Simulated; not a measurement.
## Al-Pd cuboctahedron of 55 atoms (core-shell) in motion

Aim: follow Al-Pd cuboctahedron of 55 atoms (core-shell) for a short time with forces from DFT, then look at structure and electrons in the last frame.

Main program and level: unnamed code; Kohn-Sham DFT, PBE, PAW (set soft_2), plane waves.

## Step 1: Starting point

The cell holds 55 atoms: 44 Al and 11 Pd. Cell: a = 17.100 Å, b = 17.100 Å, c = 17.100 Å, α = 90.0°, β = 90.0°, γ = 90.0°. It derives from Al (fcc) and Pd. Truncated octahedron of 55 atoms at a = 4.05 Å, 9 Å of vacuum, the 11 innermost atoms Pd; not relaxed, displaced by a Gaussian of 0.02 Å. Regions: shell, 44 atoms (44 Al); core, 11 atoms (11 Pd). Vacuum lies along a, b and c.

What the set-up can't give: The main run has no spin polarisation, so any moments at edges, vacancies or dangling bonds can't form in it.

## Step 2: Single point at the start

The forces at the start show how far the geometry lies from a minimum of this functional.

input.yaml

```yaml
crystal:
  lattice:
    - [17.1, 0.0, 0.0]
    - [0.0, 17.1, 0.0]
    - [0.0, 0.0, 17.1]
  atoms:
    - { symbol: Al, position: [0.26509, 0.38176, 0.38137] }
    - { symbol: Al, position: [0.38116, 0.26512, 0.3822] }
    - { symbol: Al, position: [0.38133, 0.37907, 0.26278] }
    - { symbol: Al, position: [0.26127, 0.26363, 0.49902] }
    - { symbol: Al, position: [0.26453, 0.3822, 0.61885] }
    - { symbol: Al, position: [0.38025, 0.26468, 0.61893] }
    - { symbol: Pd, position: [0.38293, 0.37904, 0.49924] }
    - { symbol: Al, position: [0.3816, 0.37957, 0.73759] }
    - { symbol: Al, position: [0.26572, 0.50006, 0.2652] }
    - { symbol: Al, position: [0.26333, 0.61713, 0.37916] }
    - { symbol: Pd, position: [0.38035, 0.50093, 0.38279] }
    - { symbol: Al, position: [0.38287, 0.61867, 0.2635] }
    - { symbol: Al, position: [0.26234, 0.49851, 0.50037] }
    - { symbol: Al, position: [0.2622, 0.61847, 0.61789] }
    - { symbol: Pd, position: [0.38332, 0.49924, 0.61789] }
    - { symbol: Pd, position: [0.38179, 0.61956, 0.49804] }
    - { symbol: Al, position: [0.26314, 0.49949, 0.73731] }
    - { symbol: Al, position: [0.37806, 0.61716, 0.73717] }
    - { symbol: Al, position: [0.38243, 0.73642, 0.38053] }
    - { symbol: Al, position: [0.26301, 0.73479, 0.49893] }
    - { symbol: Al, position: [0.37982, 0.73942, 0.61665] }
    - { symbol: Al, position: [0.49904, 0.2636, 0.2635] }
    - { symbol: Pd, position: [0.50087, 0.3824, 0.38113] }
    - { symbol: Al, position: [0.61722, 0.2615, 0.38106] }
    - { symbol: Al, position: [0.61901, 0.38364, 0.26408] }
    - { symbol: Al, position: [0.49976, 0.26439, 0.50117] }
    - { symbol: Pd, position: [0.49887, 0.37993, 0.61844] }
    - { symbol: Al, position: [0.61753, 0.26358, 0.6196] }
    - { symbol: Pd, position: [0.6168, 0.38089, 0.50069] }
    - { symbol: Al, position: [0.50104, 0.26257, 0.73667] }
    - { symbol: Al, position: [0.61603, 0.38202, 0.73991] }
    - { symbol: Al, position: [0.50151, 0.49886, 0.26296] }
    - { symbol: Pd, position: [0.49976, 0.61639, 0.38259] }
    - { symbol: Pd, position: [0.6194, 0.50135, 0.38097] }
    - { symbol: Al, position: [0.61752, 0.6183, 0.26062] }
    - { symbol: Pd, position: [0.49965, 0.50042, 0.49857] }
    - { symbol: Pd, position: [0.49974, 0.61959, 0.61621] }
    - { symbol: Al, position: [0.61789, 0.49902, 0.61847] }
    - { symbol: Al, position: [0.61942, 0.61914, 0.49908] }
    - { symbol: Al, position: [0.50135, 0.50077, 0.73596] }
    - { symbol: Al, position: [0.61739, 0.61678, 0.73642] }
    - { symbol: Al, position: [0.50171, 0.73802, 0.26574] }
    - { symbol: Al, position: [0.61869, 0.73612, 0.38196] }
    - { symbol: Al, position: [0.49942, 0.7375, 0.50163] }
    - { symbol: Al, position: [0.61875, 0.73739, 0.61948] }
    - { symbol: Al, position: [0.50065, 0.73851, 0.7374] }
    - { symbol: Al, position: [0.73585, 0.38289, 0.38209] }
    - { symbol: Al, position: [0.73751, 0.26229, 0.4972] }
    - { symbol: Al, position: [0.73653, 0.38102, 0.61742] }
    - { symbol: Al, position: [0.73682, 0.50068, 0.26141] }
    - { symbol: Al, position: [0.73556, 0.61766, 0.37907] }
    - { symbol: Al, position: [0.7345, 0.50317, 0.50045] }
    - { symbol: Al, position: [0.73604, 0.61714, 0.61821] }
    - { symbol: Al, position: [0.73721, 0.50053, 0.73558] }
    - { symbol: Al, position: [0.73649, 0.73685, 0.49883] }
kpoints:
  mp_grid: { grid: [1, 1, 1] }
hamiltonian:
  xc: pbe
scf:
  occupations: { method: fermi_dirac, width: 0.1 }
output:
  forces: true
```

Launch:

```bash
dft run input.yaml --threads 4 --pin off --max-ram 8192MiB --backend cpu --events-out ev --progress --plain --runs-dir out
```

Numbers of over 12 decimals in the logs are rounded to 6 here.

What it wrote:

```text
Engine: dft, aarch64-unknown-linux-gnu
Pseudopotentials: kind: paw
Pseudopotential: Al, paw, valence charge 3, recommended cutoff 420 eV (normal), Al.paw
Pseudopotential: Pd, paw, valence charge 18, recommended cutoff 420 eV (normal), Pd.paw
[... 5 lines on functional and potentials left out ...]
Crystal: 55 atoms, lattice volume = 5000.211 Å³
Basis set: ecut = 420 eV, 97569 PW (Γ), exchange–correlation on 240×240×240 points (8 copies of the dense FFT grid, shifted against one another)
Bands: 220, of which v1, the nominal top of the filled ones, is band 165 counted from 1 (164 counted from 0)
Symmetry: 1 space group operations
Space group: P1 (ITA 1), of the structure as read, at distance tolerance 1.7e-4 Å
k-points: 1
[... 5 lines on functional and potentials left out ...]
Initial density: superposition of atomic densities (neutral atoms: chi_scale 0, normalization atom), corrected by the library's trained network
Initial wavefunctions: pseudopotential atomic-orbital guess
Functional: x = pbe(κ = 0.804, μ = 0.219515), c = pbe(β = 0.066725)
SCF iter   1: F=—  HF=-100328.463787 eV  |F-HF|=—  |Δ(HF+E_count)|=         —  Δρ=3.21e-3  dr2=1.85e0  ethr=1.77e-3  ⟨swp⟩=10.0  Hψ=1180  notcnv=0  defer=3
preconditioner: auto → LDOS  [metal: Δε(μ)=0.054 eV  Ē_g=4.976 eV  σ=0.100 eV  W_gap=0.13  n_scr=460 (ndim 8)  ℏωp=8.2 eV  f_vac=0.652  D(μ)=35.84/eV (n_scr^D=122)  β→1.0]
SCF iter   2: F=—  HF=-100328.597604 eV  |F-HF|=—  |Δ(HF+E_count)|=   1.34e-1  Δρ=4.64e-3  dr2=2.17e0  ethr=5.60e-4  ⟨swp⟩=3.0  Hψ=663  notcnv=0  defer=7
SCF iter   3: F=—  HF=-100328.374614 eV  |F-HF|=—  |Δ(HF+E_count)|=   2.23e-1  Δρ=7.15e-4  dr2=3.33e-2  ethr=5.60e-4  ⟨swp⟩=2.0  Hψ=385  notcnv=0  defer=7
SCF iter   4: F=—  HF=-100328.375425 eV  |F-HF|=—  |Δ(HF+E_count)|=   8.11e-4  Δρ=3.92e-4  dr2=1.21e-2  ethr=1.01e-5  ⟨swp⟩=2.0  Hψ=358  notcnv=0  defer=7
SCF iter   5: F=—  HF=-100328.375663 eV  |F-HF|=—  |Δ(HF+E_count)|=   2.38e-4  Δρ=1.58e-4  dr2=1.76e-3  ethr=3.66e-6  ⟨swp⟩=2.0  Hψ=287  notcnv=0  defer=7
SCF iter   6: F=—  HF=-100328.375884 eV  |F-HF|=—  |Δ(HF+E_count)|=   2.21e-4  Δρ=4.47e-5  dr2=2.39e-4  ethr=5.33e-7  ⟨swp⟩=2.0  Hψ=321  notcnv=0  defer=7
SCF iter   7: F=—  HF=-100328.375857 eV  |F-HF|=—  |Δ(HF+E_count)|=   2.63e-5  Δρ=1.97e-5  dr2=4.97e-5  ethr=7.25e-8  ⟨swp⟩=2.0  Hψ=339  notcnv=0  defer=7
SCF iter   8: F=—  HF=-100328.376165 eV  |F-HF|=—  |Δ(HF+E_count)|=   3.07e-4  Δρ=6.46e-6  dr2=4.56e-6  ethr=1.51e-8  ⟨swp⟩=2.0  Hψ=314  notcnv=0  defer=7
SCF iter   9: F=—  HF=-100328.376166 eV  |F-HF|=—  |Δ(HF+E_count)|=   9.61e-7  Δρ=2.50e-6  dr2=5.98e-7  ethr=1.38e-9  ⟨swp⟩=2.0  Hψ=316  notcnv=0  defer=7
SCF iter  10: F=-100328.376166 eV  HF=-100328.376166 eV  |F-HF|=4.32e-9  |Δ(HF+E_count)|=   3.45e-7  Δρ=1.03e-6  dr2=6.98e-8  ethr=3.03e-11  ⟨swp⟩=5.0  Hψ=793  notcnv=0
SCF 1 converged in 10 iterations: F = -100328.376166 eV  dr2 = 6.98e-8
  greatest PAW one-centre occupation: 0.999 electrons in one spin orbital (limit 2), on the Pd atom at site 35 (counted from 0), in its partial waves of l = 0
SCF converged after 10 iterations
Free energy (F): -100328.376166 eV
Harris-Foulkes:  -100328.376166 eV  (|F-HF|=4.32e-9)
Internal energy: -100327.204671 eV  (E = F + TS)
E sigma→0 (E₀):  -100327.790418 eV
Entropy (-TS):   -1.171495 eV (-21.300 meV/atom)
Fermi energy:    -1.900289 eV
--- Per-component energies (eV) ---
  E_band       = -6493.874390
  E_kinetic    = 6493.457186
  E_local      = -175552.019544  (includes V_loc(G=0)·N_el)
  E_nonlocal   = 2857.571907
  E_hartree    = 83483.780501
  E_xc         = -3512.364684
  E_vxc        = -3477.685210  (∫ρ·V_xc dr)
  E_paw        = -61808.715996  (= ΣΔE_a)
  E_vpaw       = -3782.735793  (= ΣTr[D̂ρ^β])
  E_aug_tail   = 0.002063  (compensation charges beyond the density's cutoff)
  E_ewald      = 47711.083897
  E_smearing   = -1.171495  (= −TS)
  E_closure    = -0.000000  (closes the sum)
  Σ components = -100328.376166   (vs F -100328.376166, Δ=0.00e0)
--- Forces (eV/Å), atoms counted from 1 ---
  atom   1  Al     0.66686878     0.19736430     0.20489298
  atom   2  Al     0.27560959     0.59206408     0.24448650
  atom   3  Al     0.22894586     0.32239623     0.63464380
  atom   4  Al     0.35201874     0.30585154     0.05291767
  atom   5  Al     0.69605020     0.24599835    -0.21867682
  atom   6  Al     0.16869567     0.65209992    -0.30357162
  atom   7  Pd    -0.18200756    -0.06390227     0.03316748
  atom   8  Al     0.25400894     0.35868979    -0.65781016
  atom   9  Al     0.33580924    -0.03316444     0.19336714
  atom  10  Al     0.71730530    -0.13800980     0.33591019
  atom  11  Pd    -0.17691851    -0.14318695    -0.18083840
  atom  12  Al     0.22646973    -0.28660324     0.69202011
  atom  13  Al     0.94754530     0.11527634     0.03670807
  atom  14  Al     0.76188580    -0.30855636    -0.29260549
[...]
atom  54  Al    -0.16935911    -0.01400127    -0.20606352
  atom  55  Al    -0.13030214    -0.23997533     0.12071866
  max |Σ_I F_I| component: 5.44e-5 eV/Å
```

Run time: 27 s. Hardware: 4 threads of Arm Neoverse V2, shared host; peak memory 3.7 GiB; 1.7 min of CPU time.

The run gave:

```yaml
free_energy: -100328.3762 eV
free_energy_per_atom: -1824.1523 eV/atom
scf_cycles: 10
r_m_s_force_component: 0.3949 eV/Å
longest_force: 1.575 eV/Å
fermi_energy: -1.9 eV
```

The r.m.s. force component of 0.39 eV/Å sets the starting point.

Neighbours are counted within 3.33 Å (Al-Al), 3.33 Å (Al-Pd), 3.33 Å (Pd-Pd).

Length of the force by element and coordination:

```
element  coordination  atoms  mean length of the force (eV/Å)  spread  least   most
     Al           all     44                            0.682   0.265  0.216   1.57
     Al             5     12                            0.438   0.102  0.267  0.635
     Al             7     24                            0.698   0.149  0.216  0.873
     Al             8      6                            0.816   0.129  0.652  0.955
     Al            12      2                             1.55  0.0284   1.52   1.57
     Pd           all     11                            0.423   0.140  0.196  0.751
```

## Step 3: Dynamics started at 300 K

A Nosé–Hoover thermostat steers the temperature while disturbing the dynamics little. The time step is 2.0 fs.

Edit input.yaml of step 2 so:

```diff
@@ -15 +15,8 @@
   forces: true
+md:
+  timestep: 2.0
+  n_steps: 88
+  ensemble: nvt_nose_hoover
+  temperature: 300
+  initial_velocities: maxwell_boltzmann
+  seed: 7267
```

What it wrote:

```text
Warning: md: disabling space-group detection — thermal motion breaks the input geometry's symmetry, so no spatial operation reduces the k-mesh or symmetrises the density; time reversal is kept, so that k and −k are solved as one point where they differ and the mesh holds both, and exact exchange and, on two spinor components, a DFT+U term hold to it where the run has them: [...]
[...]
Crystal: 55 atoms, lattice volume = 5000.211 Å³
Basis set: ecut = 420 eV, 97569 PW (Γ), exchange–correlation on 240×240×240 points (8 copies of the dense FFT grid, shifted against one another)
Bands: 220, of which v1, the nominal top of the filled ones, is band 165 counted from 1 (164 counted from 0)
Symmetry: 1 space group operations
k-points: 1
[...]
SCF iter   1: F=—  HF=-100328.463788 eV  |F-HF|=—  |Δ(HF+E_count)|=         —  Δρ=3.21e-3  dr2=1.85e0  ethr=1.77e-3  ⟨swp⟩=10.0  Hψ=1180  notcnv=0  defer=3
[...]
SCF iter  11: F=-100328.376166 eV  HF=-100328.376166 eV  |F-HF|=6.71e-9  |Δ(HF+E_count)|=   3.48e-8  Δρ=3.45e-7  dr2=8.48e-9  ethr=1.67e-11  ⟨swp⟩=4.0  Hψ=684  notcnv=0
SCF 1 converged in 11 iterations: F = -100328.376166 eV  dr2 = 8.48e-9
[...]
md step     0: t =     0.00 fs  T =   300.0 K  F+E_penalty+E_count = -100328.37616594 eV  E_kin = 2.094012 eV  conserved = -100326.28215396 eV  (11 SCF iters)
[...]
md step     1: t =     2.00 fs  T =   296.6 K  F+E_penalty+E_count = -100328.35231517 eV  E_kin = 2.070158 eV  conserved = -100326.28215972 eV  (9 SCF iters)
[...]
md step     2: t =     4.00 fs  T =   296.6 K  F+E_penalty+E_count = -100328.35247950 eV  E_kin = 2.070298 eV  conserved = -100326.28220279 eV  (9 SCF iters)
md step     3: t =     6.00 fs  T =   300.0 K  F+E_penalty+E_count = -100328.37601554 eV  E_kin = 2.093791 eV  conserved = -100326.28228179 eV  (9 SCF iters)
md step     4: t =     8.00 fs  T =   306.5 K  F+E_penalty+E_count = -100328.42174864 eV  E_kin = 2.139446 eV  conserved = -100326.28239394 eV  (8 SCF iters)
md step     5: t =    10.00 fs  T =   316.0 K  F+E_penalty+E_count = -100328.48800516 eV  E_kin = 2.205554 eV  conserved = -100326.28253742 eV  (3 SCF iters)
md step     6: t =    12.00 fs  T =   328.1 K  F+E_penalty+E_count = -100328.57265448 eV  E_kin = 2.289927 eV  conserved = -100326.28270995 eV  (3 SCF iters)
md step     7: t =    14.00 fs  T =   342.4 K  F+E_penalty+E_count = -100328.67316351 eV  E_kin = 2.389954 eV  conserved = -100326.28290602 eV  (3 SCF iters)
md step     8: t =    16.00 fs  T =   358.5 K  F+E_penalty+E_count = -100328.78666351 eV  E_kin = 2.502661 eV  conserved = -100326.28312024 eV  (3 SCF iters)
md step     9: t =    18.00 fs  T =   376.0 K  F+E_penalty+E_count = -100328.91003063 eV  E_kin = 2.624790 eV  conserved = -100326.28334775 eV  (3 SCF iters)
md step    10: t =    20.00 fs  T =   394.4 K  F+E_penalty+E_count = -100329.03997772 eV  E_kin = 2.752892 eV  conserved = -100326.28358094 eV  (8 SCF iters)
md step    11: t =    22.00 fs  T =   413.1 K  F+E_penalty+E_count = -100329.17315543 eV  E_kin = 2.883428 eV  conserved = -100326.28381432 eV  (4 SCF iters)
md step    12: t =    24.00 fs  T =   431.6 K  F+E_penalty+E_count = -100329.30625705 eV  E_kin = 3.012879 eV  conserved = -100326.28404241 eV  (4 SCF iters)
md step    13: t =    26.00 fs  T =   449.5 K  F+E_penalty+E_count = -100329.43612176 eV  E_kin = 3.137859 eV  conserved = -100326.28425830 eV  (3 SCF iters)
md step    14: t =    28.00 fs  T =   466.4 K  F+E_penalty+E_count = -100329.55982808 eV  E_kin = 3.255210 eV  conserved = -100326.28445787 eV  (3 SCF iters)
md step    15: t =    30.00 fs  T =   481.7 K  F+E_penalty+E_count = -100329.67477147 eV  E_kin = 3.362098 eV  conserved = -100326.28463806 eV  (2 SCF iters)
md step    16: t =    32.00 fs  T =   495.1 K  F+E_penalty+E_count = -100329.77872114 eV  E_kin = 3.456076 eV  conserved = -100326.28479633 eV  (4 SCF iters)
md step    17: t =    34.00 fs  T =   506.5 K  F+E_penalty+E_count = -100329.86985269 eV  E_kin = 3.535130 eV  conserved = -100326.28493186 eV  (3 SCF iters)
md step    18: t =    36.00 fs  T =   515.4 K  F+E_penalty+E_count = -100329.94676024 eV  E_kin = 3.597706 eV  conserved = -100326.28504572 eV  (3 SCF iters)
md step    19: t =    38.00 fs  T =   521.9 K  F+E_penalty+E_count = -100330.00845137 eV  E_kin = 3.642712 eV  conserved = -100326.28513893 eV  (3 SCF iters)
md step    20: t =    40.00 fs  T =   525.7 K  F+E_penalty+E_count = -100330.05433396 eV  E_kin = 3.669518 eV  conserved = -100326.28521083 eV  (8 SCF iters)
md step    21: t =    42.00 fs  T =   526.9 K  F+E_penalty+E_count = -100330.08420326 eV  E_kin = 3.677945 eV  conserved = -100326.28526243 eV  (4 SCF iters)
md step    22: t =    44.00 fs  T =   525.5 K  F+E_penalty+E_count = -100330.09823664 eV  E_kin = 3.668264 eV  conserved = -100326.28529442 eV  (4 SCF iters)
md step    23: t =    46.00 fs  T =   521.7 K  F+E_penalty+E_count = -100330.09700038 eV  E_kin = 3.641209 eV  conserved = -100326.28530335 eV  (3 SCF iters)
[...]
md step    81: t =   162.00 fs  T =   386.7 K  F+E_penalty+E_count = -100330.67049541 eV  E_kin = 2.699198 eV  conserved = -100326.28501959 eV  (4 SCF iters)
md step    82: t =   164.00 fs  T =   392.6 K  F+E_penalty+E_count = -100330.73294034 eV  E_kin = 2.740429 eV  conserved = -100326.28515861 eV  (3 SCF iters)
md step    83: t =   166.00 fs  T =   399.0 K  F+E_penalty+E_count = -100330.79925551 eV  E_kin = 2.785056 eV  conserved = -100326.28531288 eV  (3 SCF iters)
md step    84: t =   168.00 fs  T =   405.6 K  F+E_penalty+E_count = -100330.86725751 eV  E_kin = 2.830824 eV  conserved = -100326.28547712 eV  (3 SCF iters)
md step    85: t =   170.00 fs  T =   411.9 K  F+E_penalty+E_count = -100330.93465291 eV  E_kin = 2.875390 eV  conserved = -100326.28564354 eV  (3 SCF iters)
md step    86: t =   172.00 fs  T =   417.8 K  F+E_penalty+E_count = -100330.99914754 eV  E_kin = 2.916428 eV  conserved = -100326.28580415 eV  (3 SCF iters)
md step    87: t =   174.00 fs  T =   422.9 K  F+E_penalty+E_count = -100331.05856707 eV  E_kin = 2.951756 eV  conserved = -100326.28595108 eV  (3 SCF iters)
[...]
md step    88: t =   176.00 fs  T =   426.9 K  F+E_penalty+E_count = -100331.11098310 eV  E_kin = 2.979467 eV  conserved = -100326.28607656 eV  (8 SCF iters)
SCF converged after 8 iterations
Free energy (F): -100331.110983 eV
[...]
Internal energy: -100330.418714 eV  (E = F + TS)
E sigma→0 (E₀):  -100330.764849 eV
Entropy (-TS):   -0.692269 eV (-12.587 meV/atom)
Fermi energy:    -1.786229 eV
[...]
--- Forces (eV/Å), atoms counted from 1 ---
  atom   1  Al    -0.21504041    -0.03324619     0.15797164
  atom   2  Al    -0.35360109     0.19323612     0.13743123
  atom   3  Al     0.32590851     0.16847832     0.49618526
  atom   4  Al     0.04293587    -0.13018338    -0.25111554
  atom   5  Al    -0.31144118     0.24967494    -0.04051250
  atom   6  Al     0.39554387    -0.10242157     0.29134738
  atom   7  Pd     0.20644460     0.42810398     0.20867896
  atom   8  Al     0.57959485    -0.00722666    -0.14054976
  atom   9  Al     0.29539629     0.01375963     0.22736064
  atom  10  Al    -0.56137872    -0.48615744     0.27212175
  atom  11  Pd     0.04536989     0.29723924    -0.44816863
  atom  12  Al     0.26833463    -0.29442699    -0.21846981
  atom  13  Al     0.69831623    -0.06331211    -0.47324394
  atom  14  Al     0.12735318    -0.36443477     0.10342146
[...]
atom  54  Al    -0.39007323     0.09811837    -0.17166709
  atom  55  Al    -0.37324036    -0.40659867     0.10170602
  max |Σ_I F_I| component: 3.51e-5 eV/Å
--- MD trajectory: 88 steps, t = 0.0 → 176.0 fs ---
  final state: T = 426.9 K   F+E_penalty+E_count = -100331.11098310 eV   E_kin = 2.979467 eV
  conserved energy: peak-to-peak 3.923e-3 eV (7.132e-5 eV/atom) over 176.0 fs
```

Elapsed: 23 min, on 4 threads; peak memory 4.1 GiB; 88 min of CPU time.

The program notes that it switched symmetry off.

The trajectory, sampled:

```
time (fs)  T (K)  potential (meV/atom)  conserved (meV/atom)
      0.0    300                   0.0                  0.00
     12.0    328                  -3.6                 -0.01
     24.0    432                 -16.9                 -0.03
     36.0    515                 -28.6                 -0.05
     46.0    522                 -31.3                 -0.06
     58.0    461                 -26.9                 -0.05
     70.0    403                 -22.9                 -0.03
     82.0    424                 -28.5                 -0.05
     94.0    482                 -38.9                 -0.07
    106.0    495                 -43.5                 -0.07
    118.0    468                 -43.0                 -0.06
    130.0    433                 -41.3                 -0.06
    140.0    399                 -39.1                 -0.06
    152.0    373                 -38.1                 -0.05
    164.0    393                 -42.9                 -0.05
    176.0    427                 -49.7                 -0.07
```

Mean square displacement from the first frame to the last: Al 0.37 Å², Pd 0.058 Å².

The mean square displacement by time lag:

```
time lag (fs)  Al (Å²)  Pd (Å²)
          2.0   1.7e-4   3.2e-5
          4.0   6.7e-4   1.3e-4
          8.0  0.00266   5.0e-4
         12.0  0.00597  0.00111
         18.0   0.0133  0.00243
         22.0   0.0196  0.00355
         26.0   0.0270  0.00486
         30.0   0.0352  0.00632
         34.0   0.0441  0.00792
         36.0   0.0488  0.00877
         40.0   0.0586   0.0106
         48.0   0.0786   0.0144
         52.0   0.0886   0.0164
         54.0   0.0935   0.0175
         58.0    0.103   0.0196
         62.0    0.112   0.0218
         66.0    0.121   0.0240
         70.0    0.129   0.0263
         76.0    0.141   0.0297
         80.0    0.148   0.0320
         84.0    0.155   0.0343
         88.0    0.161   0.0366
```

Over the second half of 176 fs the temperature averages 434 K, falling from about 485 to 400 K (means over the first and last quarter of that half). The conserved energy stays within 0.071 meV/atom, peak to peak. From first frame to last Al has the largest mean square displacement, 0.37 Å² at the end; the farthest move is 1.61 Å. The mean temperature of 434 K lies well off the 300 K of the input, so the thermostat hasn't yet brought the run to equilibrium. The count of bonds goes from 216 in the first frame to 218 in the last, by one set of cutoffs: 7 pairs passed out of them and 9 came within. The run spans 0.18 ps, too short for its means to be equilibrium values.

(Continued in part 2 of 2.)

[Logs are printed without paths, hosts, clocks, repeated set-up lines and the standing remarks that a program may print on its own settings, such as how far it seeks lower states.]

[Hosts, paths, dates, database ids (printed as entryN), source tags and the programs' standing remarks are cut or masked in the printed files.]
